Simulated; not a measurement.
# Calculated records

Some values are withheld and marked by numbers in brackets.

```
The perfect Mo wire along [111], 7 atoms a period
1.0
    11.26900    0.00000    0.00000
     0.00000   11.96000    0.00000
     0.00000    0.00000    2.66463
Mo
7
Direct
  0.50000 0.50001 0.00000
  0.31112 0.39742 0.37023
  0.50000 0.70505 0.37173
  0.68887 0.39742 0.37023
  0.31112 0.60260 0.62977
  0.50000 0.29497 0.62827
  0.68887 0.60260 0.62977
# method: DFT PBE, plane waves, PAW; relaxation of a wire's period; PAW set soft_1 (and 1 further level or step)
# program: unnamed code
# settings of one run: cutoff 420 eV, 1×1×30 k-mesh, Fermi-Dirac occupations, smearing width 0.05 eV, PAW set soft 1
# cost: 2 runs, 1.9 min in all on 4 threads of Intel Xeon Platinum 8259CL at 2.50GHz (Skylake/Cascade Lake), shared host (the runs of this entry)
# notes: Values taken over the cell’s volume include its vacuum.
# cell length, PBE: 2.665 Å
# ballistic conductance by band crossings, a lower bound, PBE: [1]
```

**Question.** What are the withheld values?

[1] ballistic conductance by band crossings, a lower bound, PBE (Mo wire along [111], 7 atoms a period): 10 G₀. Under PBE the cell's length is 2.66 Å, and the bands cross the Fermi level 10 times between Γ and Z, which gives a perfect wire at least 10 G₀ (opposite crossings within one step of the path cancel in such a count).

[Logs are printed without paths, hosts, clocks, repeated set-up lines and the standing remarks that a program may print on its own settings, such as how far it seeks lower states.]

[Hosts, paths, dates, database ids (printed as entryN), source tags and the programs' standing remarks are cut or masked in the printed files.]
